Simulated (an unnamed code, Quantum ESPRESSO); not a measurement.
# Band offsets of the GaP/AlP(110) superlattice, 5 + 5 layers, a = 5.51 Å, part 2 of 8

How do the band edges meet in the GaP/AlP(110) superlattice, 5 + 5 layers, a = 5.51 Å?

Quantum ESPRESSO 7.5; plane-wave DFT, PBE, GBRV ultrasoft pseudopotentials; geometry and cross-check by the unnamed code with PAW datasets.

So far: The starting structure; Relaxation with the unnamed code.

**3. Ground state of bulk GaP**

Each bulk is run alone at the common lattice constant, to place its band edges against its own mean potential.

Level of this step: plane-wave DFT, PBE, GBRV ultrasoft pseudopotentials (Quantum ESPRESSO 7.5).

System of this step: GaP, zinc blende at a = 5.51 Å. The structure is cubic, space group F-43m (No. 216). The conventional cell has a = 5.510 Å, b = 5.510 Å, c = 5.510 Å, α = 90.00°, β = 90.00°, γ = 90.00°. Nearest to Ga lie 4 P at 2.39 Å. Nearest to P lie 4 Ga at 2.39 Å. Farther neighbours are not listed.

Contents of a.in:

```
&control
  prefix = 'a'
  outdir = './out'
  pseudo_dir = './pseudo'
  calculation = 'scf'
  tprnfor = .true.
/
&system
  ibrav = 0
  nat = 4
  ntyp = 2
  ecutwfc = 40
  ecutrho = 200
  occupations = 'smearing'
  smearing = 'fd'
  degauss = 0.002
/
&electrons
  conv_thr = 1e-07
  mixing_beta = 0.5
  electron_maxstep = 120
/
ATOMIC_SPECIES
  Ga  69.7230  ga_pbe_v1.4.uspp.F.UPF
  P   30.9738  p_pbe_v1.5.uspp.F.UPF
CELL_PARAMETERS angstrom
  5.51000000000000 0.00000000000000 0.00000000000000
  0.00000000000000 3.89615836433788 0.00000000000000
  0.00000000000000 0.00000000000000 3.89615836433788
ATOMIC_POSITIONS crystal
  Ga  0.000000000000 0.000000000000 0.000000000000
  P   0.250000000000 0.500000000000 0.000000000000
  Ga  0.500000000000 0.500000000000 0.500000000000
  P   0.750000000000 0.000000000000 0.500000000000
K_POINTS automatic
  6 8 8 0 0 0
```

Launch:

```sh
$ OMP_NUM_THREADS=1 mpirun -n 8 pw.x -nk 8 -in a.in > a.out
```

The log of the run:

```text
Program PWSCF v.7.5 starts
[citation notice left out]

     Parallel version (MPI & OpenMP), running on       8 processor cores
     Number of MPI processes:                 8
     Threads/MPI process:                     1

     MPI processes distributed on     1 nodes
[...]
Current dimensions of program PWSCF are:
     Max number of different atomic species (ntypx) = 10
     Max number of k-points (npk) =  40000
     Max angular momentum in pseudopotentials (lmaxx) =  4
     Found identity + ( -0.5000 -0.5000 -0.5000) symmetry
     This is a supercell, fractional translations are disabled
     Message from routine setup:
     using ibrav=0 with symmetry is DISCOURAGED, use correct ibrav instead

     K-points division:     npool     =       8
     Subspace diagonalization in iterative solution of the eigenvalue problem:
     a serial algorithm will be used

     G-vector sticks info
     --------------------
     sticks:   dense  smooth     PW     G-vecs:    dense   smooth      PW
     Sum        1223     973    303                27083    19217    3299

     Using Slab Decomposition

     bravais-lattice index     =            0
     lattice parameter (alat)  =      10.4124  a.u.
     unit-cell volume          =     564.4447 (a.u.)^3
     number of atoms/cell      =            4
     number of atomic types    =            2
     number of electrons       =        48.00
     number of Kohn-Sham states=           29
     kinetic-energy cutoff     =      40.0000  Ry
     charge density cutoff     =     200.0000  Ry
     scf convergence threshold =      1.0E-07
     mixing beta               =       0.5000
     number of iterations used =            8  plain     mixing
     Exchange-correlation=  SLA  PW   PBX  PBC
                           (   1   4   3   4   0   0   0)

     celldm(1)=  10.412391  celldm(2)=   0.000000  celldm(3)=   0.000000
     celldm(4)=   0.000000  celldm(5)=   0.000000  celldm(6)=   0.000000

     crystal axes: (cart. coord. in units of alat)
               a(1) = (   1.000000   0.000000   0.000000 )
               a(2) = (   0.000000   0.707107   0.000000 )
               a(3) = (   0.000000   0.000000   0.707107 )

     reciprocal axes: (cart. coord. in units 2 pi/alat)
               b(1) = (  1.000000  0.000000  0.000000 )
               b(2) = (  0.000000  1.414214  0.000000 )
               b(3) = (  0.000000  0.000000  1.414214 )

     PseudoPot. # 1 for Ga read from file:
     ./pseudo/ga_pbe_v1.4.uspp.F.UPF
     Pseudo is Ultrasoft + core correction, Zval = 19.0
     Generated by new atomic code, or converted to UPF format
     Using radial grid of  871 points,  6 beta functions with:
                l(1) =   0
                l(2) =   0
                l(3) =   1
                l(4) =   1
                l(5) =   2
                l(6) =   2
     Q(r) pseudized with  8 coefficients,  rinner =    1.250   1.250   1.250
                                                       1.250   1.250

     PseudoPot. # 2 for P  read from file:
     ./pseudo/p_pbe_v1.5.uspp.F.UPF
     Pseudo is Ultrasoft + core correction, Zval =  5.0
     Generated by new atomic code, or converted to UPF format
     Using radial grid of  903 points,  6 beta functions with:
                l(1) =   0
                l(2) =   0
                l(3) =   1
                l(4) =   1
                l(5) =   2
                l(6) =   2
     Q(r) pseudized with  8 coefficients,  rinner =    1.300   1.300   1.300
                                                       1.300   1.300

     atomic species   valence    mass     pseudopotential
     Ga               19.00    69.72300     Ga( 1.00)
     P                 5.00    30.97380     P ( 1.00)

      8 Sym. Ops. (no inversion) found

   Cartesian axes

     site n.     atom                  positions (alat units)
         1        Ga     tau(   1) = (   0.0000000   0.0000000   0.0000000  )
         2        P      tau(   2) = (   0.2500000   0.3535534   0.0000000  )
         3        Ga     tau(   3) = (   0.5000000   0.3535534   0.3535534  )
         4        P      tau(   4) = (   0.7500000   0.0000000   0.3535534  )

     number of k points=    60  Fermi-Dirac smearing, width (Ry)=  0.0020
                       cart. coord. in units 2pi/alat
        k(    1) = (   0.0000000   0.0000000   0.0000000), wk =   0.0052083
        k(    2) = (   0.0000000   0.0000000   0.1767767), wk =   0.0208333
        k(    3) = (   0.0000000   0.0000000   0.3535534), wk =   0.0208333
        k(    4) = (   0.0000000   0.0000000   0.5303301), wk =   0.0208333
        k(    5) = (   0.0000000   0.0000000  -0.7071068), wk =   0.0104167
        k(    6) = (   0.0000000   0.1767767   0.1767767), wk =   0.0208333
        k(    7) = (   0.0000000   0.1767767   0.3535534), wk =   0.0416667
        k(    8) = (   0.0000000   0.1767767   0.5303301), wk =   0.0416667
        k(    9) = (   0.0000000   0.1767767  -0.7071068), wk =   0.0208333
        k(   10) = (   0.0000000   0.3535534   0.3535534), wk =   0.0208333
[...]
k(   60) = (  -0.5000000  -0.7071068  -0.7071068), wk =   0.0052083

     Dense  grid:    27083 G-vectors     FFT dimensions: (  48,  36,  36)

     Smooth grid:    19217 G-vectors     FFT dimensions: (  45,  30,  30)

     Check: negative core charge=   -0.000001

     Initial potential from superposition of free atoms

     starting charge      45.9997, renormalised to      48.0000
     Starting wfcs are   32 randomized atomic wfcs

     Self-consistent Calculation

     iteration #  1     ecut=    40.00 Ry     beta= 0.50
     Davidson diagonalization with overlap
     ethr =  1.00E-02,  avg # of iterations =  3.7

     total energy              =    -854.63207643 Ry
     estimated scf accuracy    <      14.10587486 Ry

     iteration #  2     ecut=    40.00 Ry     beta= 0.50
[...]
total energy              =    -861.43402500 Ry
     estimated scf accuracy    <       4.77978639 Ry

     iteration #  3     ecut=    40.00 Ry     beta= 0.50
[...]
total energy              =    -861.80376893 Ry
     estimated scf accuracy    <       0.41105818 Ry

     iteration #  4     ecut=    40.00 Ry     beta= 0.50
[...]
total energy              =    -861.83008288 Ry
     estimated scf accuracy    <       0.04265378 Ry

     iteration #  5     ecut=    40.00 Ry     beta= 0.50
[...]
total energy              =    -861.84222563 Ry
     estimated scf accuracy    <       0.00032237 Ry

     iteration #  6     ecut=    40.00 Ry     beta= 0.50
[...]
total energy              =    -861.84248251 Ry
     estimated scf accuracy    <       0.00017369 Ry

     iteration #  7     ecut=    40.00 Ry     beta= 0.50
[...]
total energy              =    -861.84252200 Ry
     estimated scf accuracy    <       0.00000305 Ry

     iteration #  8     ecut=    40.00 Ry     beta= 0.50
[...]
total energy              =    -861.84252172 Ry
     estimated scf accuracy    <       0.00000676 Ry

     iteration #  9     ecut=    40.00 Ry     beta= 0.50
[...]
total energy              =    -861.84252353 Ry
     estimated scf accuracy    <       0.00000016 Ry

     iteration # 10     ecut=    40.00 Ry     beta= 0.50
[...]
End of self-consistent calculation

          k = 0.0000 0.0000 0.0000 (  2429 PWs)   bands (ev):

   -86.6837 -86.6836 -86.6836 -86.6830 -86.6830 -86.6825  -7.2336  -7.1254
    -7.1254  -7.1252  -7.0660  -7.0657  -7.0657  -7.0344  -7.0343  -7.0145
    -4.9572  -2.1324   0.6936   4.7290   4.7290   7.2982   7.2984   7.2984
     8.8553   9.0242   9.1513  11.1967  11.1968

          k = 0.0000 0.0000 0.1768 (  2429 PWs)   bands (ev):

   -86.6837 -86.6834 -86.6832 -86.6832 -86.6830 -86.6828  -7.2292  -7.1342
    -7.1229  -7.1211  -7.0725  -7.0679  -7.0607  -7.0350  -7.0337  -7.0169
    -4.8268  -2.1166   0.7442   4.2011   4.8353   6.1522   6.9276   7.2402
     9.1944   9.5949  10.0612  11.2473  11.3197

          k = 0.0000 0.0000 0.3536 (  2419 PWs)   bands (ev):

   -86.6834 -86.6833 -86.6832 -86.6832 -86.6830 -86.6829  -7.2188  -7.1552
    -7.1161  -7.1122  -7.0833  -7.0740  -7.0513  -7.0367  -7.0318  -7.0230
    -4.4485  -2.1700   0.8924   3.5351   4.5469   5.1412   6.0185   7.0400
     9.5179  10.1535  11.5763  11.6831  12.0379

          k = 0.0000 0.0000 0.5303 (  2413 PWs)   bands (ev):

   -86.6834 -86.6832 -86.6831 -86.6831 -86.6830 -86.6828  -7.2074  -7.1776
    -7.1061  -7.1040  -7.0928  -7.0834  -7.0403  -7.0374  -7.0303  -7.0300
    -3.8629  -2.5154   1.2444   3.1163   3.4936   4.9623   5.6050   6.6640
     9.9838  10.4578  12.2385  12.2764  13.0892

          k = 0.0000 0.0000-0.7071 (  2406 PWs)   bands (ev):

   -86.6833 -86.6833 -86.6830 -86.6830 -86.6829 -86.6828  -7.1949  -7.1949
    -7.0986  -7.0986  -7.0947  -7.0946  -7.0353  -7.0352  -7.0325  -7.0324
    -3.1583  -3.1583   1.9861   1.9861   4.0491   4.0491   6.1497   6.1497
    10.4057  10.4057  12.9117  12.9117  13.0969

          k = 0.0000 0.1768 0.1768 (  2415 PWs)   bands (ev):

   -86.6836 -86.6834 -86.6831 -86.6830 -86.6829 -86.6829  -7.2254  -7.1456
    -7.1169  -7.1168  -7.0772  -7.0697  -7.0565  -7.0379  -7.0315  -7.0191
    -4.6979  -2.0925   0.7839   4.2706   4.3472   5.7212   6.6853   6.6855
    10.1002  10.1358  10.2257  10.7339  12.0990

[...]
the Fermi energy is     8.0865 ev

!    total energy              =    -861.84252355 Ry
     estimated scf accuracy    <       0.00000002 Ry
     smearing contrib. (-TS)   =      -0.00000000 Ry
     internal energy E=F+TS    =    -861.84252355 Ry

     The total energy is F=E-TS. E is the sum of the following terms:
     one-electron contribution =    -799.77191125 Ry
     hartree contribution      =     416.07424710 Ry
     xc contribution           =    -108.94539218 Ry
     ewald contribution        =    -369.19946722 Ry

     convergence has been achieved in  10 iterations

     Forces acting on atoms (cartesian axes, Ry/au):

     atom    1 type  1   force =     0.00000000    0.00000000    0.00000000
     atom    2 type  2   force =    -0.00000016    0.00000000    0.00000000
     atom    3 type  1   force =     0.00000000    0.00000000    0.00000000
     atom    4 type  2   force =     0.00000016    0.00000000    0.00000000

     Total force =     0.000000     Total SCF correction =     0.000004
     SCF correction compared to forces is large: reduce conv_thr to get better values

[...]
=------------------------------------------------------------------------------=
   JOB DONE.
=------------------------------------------------------------------------------=
```

Hardware: 8 MPI ranks of Arm Neoverse V2, shared host.

This step gave:

```
free energy  : -11725.9649 eV
Fermi energy : 8.086 eV
```

The run needed 10 iterations to bring the estimated error under 1e-07 Ry.

(Continued in part 3 of 8.)

[Logs are printed without paths, hosts, clocks, repeated set-up lines and the standing remarks that a program may print on its own settings, such as how far it seeks lower states.]

[Hosts, paths, dates, database ids (printed as entryN), source tags and the programs' standing remarks are cut or masked in the printed files.]

[Maps of the electrostatic potential energy from the unnamed code leave out the sawtooth potential of an applied field or a dipole correction, so their vacuum need not be flat; planar profiles and work functions include it.]
